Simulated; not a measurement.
# Ba2NaSe2Cl: complex band structure, part 2 of 3

Wanted: the relaxed cell of Ba2NaSe2Cl, its band edges and its decay constants. It is built by putting Se for O, Na for Cu in the Ba2CuClO2 structure of space group R-3m, with the volume rescaled by atomic radii. The parent structure comes from the Materials Project.

PBE DFT, plane waves, PAW files (the session's first sound run).

So far. Step 2 (Relaxing the new crystal): The largest force component on a free atom ends at 0.0069 eV/Å.

The structure was built from a prototype and need not be the compound's stable phase.

## 3. The bulk crystal and its band edges

The energy window and the wavevectors of the next steps follow from the band edges, so these are searched first, off the mesh as well.

Contents of input.yaml:

```yaml
crystal:
  lattice:
    - [2.4651721071, 1.4232677796, 12.003365894]
    - [-2.4651721071, 1.4232677796, 12.003365894]
    - [0.0, -2.8465355593, 12.003365894]
  atoms:
    - { symbol: Ba, position: [0.2772695868, 0.2772695868, 0.2772695868] }
    - { symbol: Ba, position: [0.7227304132, 0.7227304132, 0.7227304132] }
    - { symbol: Na, position: [0.5, 0.5, 0.5] }
    - { symbol: Cl, position: [0.0, 0.0, 0.0] }
    - { symbol: Se, position: [0.4247346884, 0.4247346884, 0.4247346884] }
    - { symbol: Se, position: [0.5752653116, 0.5752653116, 0.5752653116] }
kpoints:
  mp_grid: { grid: [6, 6, 6] }
  band_path: { path: [VBM, CBM], npoints: 30 }
scf:
  occupations: { method: fixed }
hamiltonian:
  xc: pbe
output:
  eigenvalues: true
  write_potential: true
  write_density: true
  volumetric_format: npy
```

The run is started by

```
$ dft run input.yaml --threads 2 --pin off --max-ram 4096MiB --backend cpu --events-out ev --progress --plain --runs-dir out
```

Numbers of over 12 decimals in the logs are rounded to 6 here.

The program printed:

```text
[...]
Crystal: 6 atoms, lattice volume = 252.690 Å³
Basis set: ecut = 420 eV, 4931 PW (Γ), FFT grids on a1−a2, a2, −a2+a3
Bands: 41, of which v1, the nominal top of the filled ones, is band 34 counted from 1 (33 counted from 0)
Symmetry: 12 space group operations
[...]
k-points: 32 of 216
[...]
SCF iter   1: F=—  HF=-25413.687216 eV  |F-HF|=—  |Δ(HF+E_count)|=         —  Δρ=1.11e-3  dr2=1.17e-2  ethr=1.77e-3  ⟨swp⟩=5.8  Hψ=5049  notcnv=0  defer=130
[...]
SCF iter   7: F=-25413.686458 eV  HF=-25413.686458 eV  |F-HF|=8.36e-8  |Δ(HF+E_count)|=   1.07e-6  Δρ=3.02e-6  dr2=5.04e-8  ethr=1.47e-10  ⟨swp⟩=13.9  Hψ=7205  notcnv=0
SCF 1 converged in 7 iterations: F = -25413.686458 eV  dr2 = 5.04e-8
[...]
NSCF: frozen V_eff on 32 k-points
[...]
SCF converged after 7 iterations
Free energy (F): -25413.686458 eV
[...]
Internal energy: -25413.686458 eV  (E = F + TS)
E sigma→0 (E₀):  -25413.686458 eV
Fermi energy:    3.005857 eV
[...]
--- Band table (eV; the first three rows and the last of 32) ---
  k-point 0: bands = [... 30 lower, 2.7510, 2.7510, 2.8463, 2.8463, 5.4093, 6.6974, 7.1223, 7.1223, ... 3 higher]
  k-point 1: bands = [... 30 lower, 2.6498, 2.7895, 2.8146, 2.8744, 5.8043, 6.7105, 7.1056, 7.3596, ... 3 higher]
  k-point 2: bands = [... 30 lower, 2.7000, 2.7227, 2.9209, 2.9568, 6.2378, 6.7953, 7.3294, 7.4066, ... 3 higher]
  k-point 31: bands = [... 30 lower, 2.7429, 2.7429, 2.8550, 2.8550, 5.9566, 5.9658, 7.1260, 7.1260, ... 3 higher]
```

Wall time 29 s (2 threads of Arm Neoverse V2, shared host); peak memory 0.64 GiB; 58 s of CPU time.

In the SCF lines HF is the Harris–Foulkes energy and dr2 the Hartree energy of the density residual, in eV; the loop may stop once dr2 is under the threshold and the program's other checks hold. Hψ counts applications of the Hamiltonian.

Numbers from this step:

| Property | Result |
| --- | --- |
| free energy | -25413.6865 eV |
| Fermi energy | 3.006 eV |
| gap on the k-mesh | 2.403 eV |
| gap on path | 2.403 eV, by band count; negative where bands overlap |
| direct gap on path | 2.563 eV |
| edge places on path | 0, 0.7409 1/A along the path |

The electronic bands at the labelled points (eV, zero at the Fermi level (highest filled level under fixed occupations); v1 is the highest filled band, c1 the lowest empty one):

| point | v4 | v3 | v2 | v1 | c1 | c2 | c3 | c4 |
| --- | --- | --- | --- | --- | --- | --- | --- | --- |
| VBM | -0.30 | -0.21 | -0.04 | 0.00 | 3.35 | 4.09 | 4.25 | 4.62 |
| halfway | -0.37 | -0.25 | -0.13 | -0.09 | 3.06 | 3.71 | 4.18 | 4.49 |
| CBM | -0.25 | -0.25 | -0.16 | -0.16 | 2.40 | 3.69 | 4.12 | 4.12 |

The searched edges give 2.40 eV, as on the mesh.

## 4. Complex bands

This step: PBE DFT, plane waves, PAW files; complex bands by layer matching along the plane's normal.

The same crystal is laid in a cell whose first two vectors span the (001) plane (indices of the standard conventional cell, whose axes can be ordered otherwise than in the bulk input). At fixed energy and wavevector in the plane the solver finds all kz, real and complex. A few wavevectors are listed, (0, 0), (0, -0.5) and (0.5, 0) in units of the plane's reciprocal vectors; the slowest state needn't be among them.

Contents of input.yaml:

```yaml
crystal:
  lattice:
    - [4.930344214, 0.0, 0.0]
    - [2.465172107, 4.269803339, 0.0]
    - [2.465172107, 1.42326778, 12.003365894]
  atoms:
    - { symbol: Ba, position: [0.7227304132, 0.7227304132, 0.8318087604] }
    - { symbol: Ba, position: [0.2772695868, 0.2772695868, 0.1681912396] }
    - { symbol: Na, position: [0.5, 0.5, 0.5] }
    - { symbol: Cl, position: [0.0, 0.0, 0.0] }
    - { symbol: Se, position: [0.5752653116, 0.5752653116, 0.2742040652] }
    - { symbol: Se, position: [0.4247346884, 0.4247346884, 0.7257959348] }
kpoints:
  mp_grid: { grid: [6, 6, 6] }
scf:
  occupations: { method: fixed }
hamiltonian:
  xc: pbe
output:
  eigenvalues: true
  transmission:
    leads: [[0, 0]]
    kpoints: [[0.0, 0.0], [0.0, -0.5], [0.5, 0.0]]
    e_range: [-1.0, 3.4]
    de: 0.11
```

The program printed:

```text
[...]
Crystal: 6 atoms, lattice volume = 252.690 Å³
Basis set: ecut = 420 eV, 4931 PW (Γ)
Bands: 41, of which v1, the nominal top of the filled ones, is band 34 counted from 1 (33 counted from 0)
Symmetry: 12 space group operations
[...]
k-points: 32 of 216
[...]
SCF iter   1: F=—  HF=-25413.687296 eV  |F-HF|=—  |Δ(HF+E_count)|=         —  Δρ=1.11e-3  dr2=1.17e-2  ethr=1.77e-3  ⟨swp⟩=5.7  Hψ=5067  notcnv=0  defer=132
[...]
SCF iter   7: F=-25413.686458 eV  HF=-25413.686458 eV  |F-HF|=8.35e-8  |Δ(HF+E_count)|=   1.07e-6  Δρ=3.04e-6  dr2=5.12e-8  ethr=1.47e-10  ⟨swp⟩=13.8  Hψ=7231  notcnv=0
SCF 1 converged in 7 iterations: F = -25413.686458 eV  dr2 = 5.12e-8
[...]
transmission: 17 of 51 steps passed
transmission: 34 of 51 steps passed
transmission: 51 of 51 steps passed
SCF converged after 7 iterations
Free energy (F): -25413.686458 eV
[...]
Internal energy: -25413.686458 eV  (E = F + TS)
E sigma→0 (E₀):  -25413.686458 eV
Fermi energy:    3.005856 eV
[...]
--- Band table (eV; the first three rows and the last of 32) ---
  k-point 0: bands = [... 30 lower, 2.7510, 2.7510, 2.8463, 2.8463, 5.4093, 6.6974, 7.1223, 7.1223, ... 3 higher]
  k-point 1: bands = [... 30 lower, 2.7489, 2.7489, 2.8486, 2.8486, 5.4788, 6.5776, 7.1233, 7.1233, ... 3 higher]
  k-point 2: bands = [... 30 lower, 2.7448, 2.7448, 2.8530, 2.8530, 5.6740, 6.2902, 7.1251, 7.1251, ... 3 higher]
  k-point 31: bands = [... 30 lower, 2.6670, 2.7763, 2.7980, 2.8005, 6.8653, 6.9281, 7.1552, 7.5515, ... 3 higher]
--- Transmission ---
  basis      : 187 plane waves across, 17 finite elements along
  points     : 3, as listed
  energies   : 41 from -1.000000 to 3.400000 eV about the Fermi level, 0.110000 eV apart; the leads are filled to 1.201701 eV, and channels, transmission and decay are at 1.200000 eV
  crystal 0  : Se2Ba2Cl1Na1, at the sites [0, 0], period 12.0034 Å: whole cells are its period
    offset         : up to 0.0000 Å between an atom of the period and one for which it stands
    channels       : 0.000000e0 a spin
    conductance    : none, the energies end too early or step too widely for 300 K: set another output.transmission.e_range or a lower de, or, where they end at an eighth of basis.ecutwfc, a higher one
    slowest decay  : 0.3001 /Å at (0.0000, 0.0000)
```

Run time: 53 s. Hardware: 2 threads; peak memory 0.76 GiB.

This step gave:

- level to which the leads are filled: 1.202 eV from the Fermi level
- decay constant at the filling level, zone centre: 0.3001 Å⁻¹
- decay constant at the filling level, slowest listed point: 0.3001 Å⁻¹

K parallel (0, 0); values up to 1.5 1/Å, a degenerate pair printed once or twice; energies at which all values exceed this have no row. Table of Im kz of the slowest decaying states by energy, zero at the highest filled level on the SCF mesh:

| energy (eV) | decay 1 (Å⁻¹) | decay 2 (Å⁻¹) | decay 3 (Å⁻¹) | decay 4 (Å⁻¹) |
| --- | --- | --- | --- | --- |
| -1.00 | 0.698 | 0.892 | 1.10 | 1.16 |
| -0.78 | 0.0788 | 0.635 | 0.870 | 1.09 |
| -0.56 | 0.544 | 0.849 | 1.08 | 1.12 |
| -0.34 | 0.182 | 0.359 | 0.829 | 1.07 |
| -0.12 | 0.248 | 0.254 | 0.809 | 1.05 |
| -0.01 | 0.268 | 0.415 | 0.800 | 1.04 |
| 0.10 | 0.283 | 0.486 | 0.790 | 1.04 |
| 0.32 | 0.304 | 0.565 | 0.772 | 1.02 |
| 0.54 | 0.314 | 0.609 | 0.755 | 1.01 |
| 0.76 | 0.316 | 0.638 | 0.738 | 0.989 |
| 0.98 | 0.311 | 0.657 | 0.722 | 0.965 |
| 1.20 | 0.300 | 0.669 | 0.706 | 0.940 |
| 1.42 | 0.283 | 0.676 | 0.691 | 0.914 |
| 1.64 | 0.258 | 0.675 | 0.679 | 0.888 |
| 1.86 | 0.225 | 0.660 | 0.678 | 0.860 |
| 2.08 | 0.179 | 0.644 | 0.674 | 0.832 |
| 2.30 | 0.104 | 0.628 | 0.668 | 0.801 |
| 2.52 | 0.612 | 0.659 | 0.770 | 0.821 |
| 2.74 | 0.596 | 0.647 | 0.736 | 0.793 |
| 2.96 | 0.579 | 0.632 | 0.700 | 0.763 |
| 3.18 | 0.562 | 0.615 | 0.661 | 0.730 |
| 3.40 | 0.545 | 0.594 | 0.616 | 0.692 |

K parallel (0, -0.5); values up to 1.5 1/Å, a degenerate pair printed once or twice; energies at which all values exceed this have no row. Im kz of the slowest decaying states against energy, zero at the highest filled level on the SCF mesh:

| energy (eV) | decay 1 (Å⁻¹) | decay 2 (Å⁻¹) | decay 3 (Å⁻¹) | decay 4 (Å⁻¹) |
| --- | --- | --- | --- | --- |
| -1.00 | 0.302 | 0.490 | 0.790 | 1.06 |
| -0.78 | 0.0876 | 0.404 | 0.746 | 1.06 |
| -0.67 | 0.0575 | 0.345 | 0.718 | 1.06 |
| -0.45 | 0.168 | 0.262 | 0.645 | 1.06 |
| -0.34 | 0.251 | 0.593 | 1.07 | 1.25 |
| -0.12 | 0.108 | 0.357 | 0.392 | 1.09 |
| -0.01 | 0.217 | 0.401 | 1.13 | 1.24 |
| 0.10 | 0.267 | 0.413 | 0.433 | 1.19 |
| 0.21 | 0.299 | 0.458 | 0.518 | 1.17 |
| 0.43 | 0.340 | 0.494 | 0.621 | 1.07 |
| 0.54 | 0.354 | 0.507 | 0.652 | 1.02 |
| 0.76 | 0.374 | 0.526 | 0.695 | 0.949 |
| 0.98 | 0.386 | 0.539 | 0.724 | 0.895 |
| 1.09 | 0.391 | 0.543 | 0.734 | 0.871 |
| 1.31 | 0.396 | 0.549 | 0.750 | 0.824 |
| 1.42 | 0.397 | 0.551 | 0.755 | 0.801 |
| 1.64 | 0.396 | 0.553 | 0.755 | 0.762 |
| 1.86 | 0.392 | 0.555 | 0.704 | 0.766 |
| 1.97 | 0.389 | 0.557 | 0.676 | 0.766 |
| 2.19 | 0.381 | 0.589 | 0.764 | 1.12 |
| 2.30 | 0.376 | 0.574 | 0.762 | 1.12 |
| 2.52 | 0.364 | 0.540 | 0.756 | 1.10 |
| 2.74 | 0.348 | 0.502 | 0.749 | 1.07 |
| 2.85 | 0.340 | 0.479 | 0.744 | 1.06 |
| 3.07 | 0.322 | 0.422 | 0.733 | 1.03 |
| 3.18 | 0.320 | 0.379 | 0.727 | 1.02 |
| 3.40 | 0.215 | 0.250 | 0.421 | 0.713 |

K parallel (0.5, 0); values up to 1.5 1/Å, a degenerate pair printed once or twice; energies at which all values exceed this have no row. Table of Im kz of the slowest decaying states by energy, zero at the highest filled level on the SCF mesh:

| energy (eV) | decay 1 (Å⁻¹) | decay 2 (Å⁻¹) | decay 3 (Å⁻¹) | decay 4 (Å⁻¹) |
| --- | --- | --- | --- | --- |
| -1.00 | 0.302 | 0.490 | 0.790 | 1.06 |
| -0.78 | 0.0876 | 0.404 | 0.746 | 1.06 |
| -0.56 | 0.0277 | 0.289 | 0.685 | 1.06 |
| -0.34 | 0.251 | 0.593 | 1.07 | 1.25 |
| -0.12 | 0.108 | 0.357 | 0.392 | 1.09 |
| -0.01 | 0.217 | 0.401 | 1.13 | 1.24 |
| 0.10 | 0.267 | 0.413 | 0.433 | 1.19 |
| 0.32 | 0.322 | 0.478 | 0.579 | 1.15 |
| 0.54 | 0.354 | 0.507 | 0.652 | 1.02 |
| 0.76 | 0.374 | 0.526 | 0.695 | 0.949 |
| 0.98 | 0.386 | 0.539 | 0.724 | 0.895 |
| 1.20 | 0.394 | 0.547 | 0.743 | 0.847 |
| 1.42 | 0.397 | 0.551 | 0.755 | 0.801 |
| 1.64 | 0.396 | 0.553 | 0.755 | 0.762 |
| 1.86 | 0.392 | 0.555 | 0.704 | 0.766 |
| 2.08 | 0.386 | 0.564 | 0.643 | 0.765 |
| 2.30 | 0.376 | 0.574 | 0.762 | 1.12 |
| 2.52 | 0.364 | 0.540 | 0.756 | 1.10 |
| 2.74 | 0.348 | 0.502 | 0.749 | 1.07 |
| 2.96 | 0.330 | 0.453 | 0.739 | 1.05 |
| 3.18 | 0.320 | 0.379 | 0.727 | 1.02 |
| 3.40 | 0.215 | 0.250 | 0.421 | 0.713 |

At the listed wavevectors the last open channel is at -0.01 eV and the next at +2.41 eV on the grid. At +1.20 eV, the grid energy nearest the filling level (the middle of the gap on the SCF mesh), the slowest state at the listed wavevectors decays with κ = 0.300 Å⁻¹, its amplitude falling by e over 3.3 Å. Through 1 nm of this crystal that state's transmission falls by exp(−2 × 0.300 Å⁻¹ × 10 Å) = 0.0025.

## 5. Decay over the two-dimensional zone

The listed points could miss the slowest state, so one energy near mid-gap is solved on a mesh of 12×12.

input.yaml: that of step 4 with these lines changed.

```diff
@@ -20,6 +20,2 @@
   eigenvalues: true
-  transmission:
-    leads: [[0, 0]]
-    kpoints: [[0.0, 0.0], [0.0, -0.5], [0.5, 0.0]]
-    e_range: [-1.0, 3.4]
-    de: 0.11
+  transmission: { leads: [[0, 0]], kmesh: [12, 12], e_range: [1.2, 1.21], de: 0.05 }
```

The program printed:

```text
[...]
Crystal: 6 atoms, lattice volume = 252.690 Å³
Basis set: ecut = 420 eV, 4931 PW (Γ)
Bands: 41, of which v1, the nominal top of the filled ones, is band 34 counted from 1 (33 counted from 0)
Symmetry: 12 space group operations
[...]
k-points: 32 of 216
[...]
SCF iter   1: F=—  HF=-25413.687296 eV  |F-HF|=—  |Δ(HF+E_count)|=         —  Δρ=1.11e-3  dr2=1.17e-2  ethr=1.77e-3  ⟨swp⟩=5.7  Hψ=5067  notcnv=0  defer=132
[...]
SCF iter   7: F=-25413.686458 eV  HF=-25413.686458 eV  |F-HF|=8.35e-8  |Δ(HF+E_count)|=   1.07e-6  Δρ=3.04e-6  dr2=5.12e-8  ethr=1.47e-10  ⟨swp⟩=13.8  Hψ=7231  notcnv=0
SCF 1 converged in 7 iterations: F = -25413.686458 eV  dr2 = 5.12e-8
[...]
transmission: 60 of 285 steps passed
transmission: 120 of 285 steps passed
[...]
transmission: 285 of 285 steps passed
SCF converged after 7 iterations
Free energy (F): -25413.686458 eV
[...]
Internal energy: -25413.686458 eV  (E = F + TS)
E sigma→0 (E₀):  -25413.686458 eV
Fermi energy:    3.005856 eV
[...]
--- Band table (eV; the first three rows and the last of 32) ---
  k-point 0: bands = [... 30 lower, 2.7510, 2.7510, 2.8463, 2.8463, 5.4093, 6.6974, 7.1223, 7.1223, ... 3 higher]
  k-point 1: bands = [... 30 lower, 2.7489, 2.7489, 2.8486, 2.8486, 5.4788, 6.5776, 7.1233, 7.1233, ... 3 higher]
  k-point 2: bands = [... 30 lower, 2.7448, 2.7448, 2.8530, 2.8530, 5.6740, 6.2902, 7.1251, 7.1251, ... 3 higher]
  k-point 31: bands = [... 30 lower, 2.6670, 2.7763, 2.7980, 2.8005, 6.8653, 6.9281, 7.1552, 7.5515, ... 3 higher]
--- Transmission ---
  basis      : 187 plane waves across, 15 finite elements along
  points     : 19, standing for a mesh of 12 x 12
  energies   : 1 from 1.200000 to 1.200000 eV about the Fermi level; the leads are filled to 1.201701 eV, and channels, transmission and decay are at 1.200000 eV
[...]
channels       : 0.000000e0 a spin
    conductance    : none, crystal 0 has no channel at the energies, or these end too early or step too widely for 300 K: set another output.transmission.e_range or a lower de, or, where they end at an eighth of basis.ecutwfc, a higher one
    slowest decay  : 0.3001 /Å at (0.0000, 0.0000)
```

It took 39 s on 2 threads; peak memory 0.93 GiB; 76 s of CPU time.

Numbers from this step:

```yaml
least_decay_constant_on_the_mesh: 0.3001 Å⁻¹
```

Slowest decay constant (1/Å; 0 where a channel is open) over k1 and k2. At 1.2000 eV from the Fermi level.

Ten even steps from '0' (0.300) to '9' (0.567):
```
346643334433
469643334333
566543455434
444445545544
333354114533
333451015433
333541145333
444554554444
543455434566
433343334696
333443334664
334543334543
```
Columns: k1 (b1) from -0.5 to 0.417; rows upwards: k2 (b2) from -0.5 to 0.417.

The least value on the mesh is 0.300 Å⁻¹ at +1.20 eV. At that energy the listed points give about 0.300 Å⁻¹ by interpolation, so the mesh holds no clearly slower state.

## 6. Band edges at another level, cutoff 500 eV

This step: r2SCAN DFT, plane waves, PAW files.

The edges again with r2SCAN, at the same atoms. Against that run the cutoff is 500 eV against 420.

Contents of input.yaml:

```yaml
crystal:
  lattice:
    - [2.4651721071, 1.4232677796, 12.003365894]
    - [-2.4651721071, 1.4232677796, 12.003365894]
    - [0.0, -2.8465355593, 12.003365894]
  atoms:
    - { symbol: Ba, position: [0.2772695868, 0.2772695868, 0.2772695868] }
    - { symbol: Ba, position: [0.7227304132, 0.7227304132, 0.7227304132] }
    - { symbol: Na, position: [0.5, 0.5, 0.5] }
    - { symbol: Cl, position: [0.0, 0.0, 0.0] }
    - { symbol: Se, position: [0.4247346884, 0.4247346884, 0.4247346884] }
    - { symbol: Se, position: [0.5752653116, 0.5752653116, 0.5752653116] }
kpoints:
  mp_grid: { grid: [6, 6, 6] }
  band_path: { path: [VBM, CBM], npoints: 30 }
scf:
  occupations: { method: fixed }
hamiltonian:
  xc: r2scan
output:
  eigenvalues: true
```

The program printed:

```text
[...]
Crystal: 6 atoms, lattice volume = 252.690 Å³
Basis set: ecut = 500 eV, 6361 PW (Γ), FFT grids on a1−a3, a2−a3, a3, exchange–correlation on 144×144×360 points (64 copies of the dense FFT grid, shifted against one another)
Bands: 41, of which v1, the nominal top of the filled ones, is band 34 counted from 1 (33 counted from 0)
Symmetry: 12 space group operations
[...]
k-points: 32 of 216
[...]
SCF iter   1: F=—  HF=-25469.274708 eV  |F-HF|=—  |Δ(HF+E_count)|=         —  Δρ=5.04e-3  dr2=1.17e-1  dr2_τ=1.76e-2  ethr=1.77e-3  ⟨swp⟩=5.2  Hψ=4662  notcnv=0  defer=137
[...]
SCF iter   8: F=-25469.348438 eV  HF=-25469.348438 eV  |F-HF|=1.61e-8  |Δ(HF+E_count)|=   1.46e-7  Δρ=1.64e-6  dr2=8.88e-9  dr2_τ=2.77e-10  ethr=1.47e-10  ⟨swp⟩=14.4  Hψ=6816  notcnv=0
SCF 1 converged in 8 iterations: F = -25469.348438 eV  dr2 = 8.88e-9
[...]
SCF converged after 8 iterations
Free energy (F): -25469.348438 eV
[...]
Internal energy: -25469.348438 eV  (E = F + TS)
E sigma→0 (E₀):  -25469.348438 eV
Fermi energy:    2.763833 eV
[...]
--- Band table (eV; the first three rows and the last of 32) ---
  k-point 0: bands = [... 30 lower, 2.5144, 2.5144, 2.6023, 2.6023, 5.5498, 6.7795, 7.2885, 7.2885, ... 3 higher]
  k-point 1: bands = [... 30 lower, 2.4213, 2.5483, 2.5768, 2.6317, 5.9135, 6.8063, 7.2560, 7.5379, ... 3 higher]
  k-point 2: bands = [... 30 lower, 2.4625, 2.4839, 2.6820, 2.7147, 6.3228, 6.8983, 7.5160, 7.5510, ... 3 higher]
  k-point 31: bands = [... 30 lower, 2.5065, 2.5065, 2.6107, 2.6107, 6.0408, 6.1293, 7.2927, 7.2927, ... 3 higher]
```

The job ended after 54 s (2 threads; peak memory 1.1 GiB; 1.8 min of CPU time).

Numbers from this step:

| Item | Value |
| --- | --- |
| free energy | -25469.3484 eV |
| Fermi energy | 2.764 eV |
| gap on the k-mesh | 2.786 eV |
| gap on path | 2.786 eV, by band count; negative where bands overlap |
| direct gap on path | 2.948 eV |

The electronic bands at the labelled points (eV, zero at the Fermi level (highest filled level under fixed occupations); v1 is the highest filled band, c1 the lowest empty one):

| point | v4 | v3 | v2 | v1 | c1 | c2 | c3 | c4 |
| --- | --- | --- | --- | --- | --- | --- | --- | --- |
| VBM | -0.29 | -0.21 | -0.04 | 0.00 | 3.68 | 4.43 | 4.63 | 5.05 |
| halfway | -0.37 | -0.24 | -0.13 | -0.09 | 3.40 | 4.05 | 4.58 | 4.92 |
| CBM | -0.25 | -0.25 | -0.16 | -0.16 | 2.79 | 4.02 | 4.52 | 4.52 |

The searched edges give 2.79 eV, as on the mesh.

For the gap on the k-mesh, step 3 gave 2.40 eV; this run, with r2SCAN and cutoff 500 eV, gives 2.79 eV.

(Continued in part 3 of 3.)

[Logs are printed without paths, hosts, clocks, repeated set-up lines and the standing remarks that a program may print on its own settings, such as how far it seeks lower states.]

[Hosts, paths, dates, database ids (printed as entryN), source tags and the programs' standing remarks are cut or masked in the printed files.]
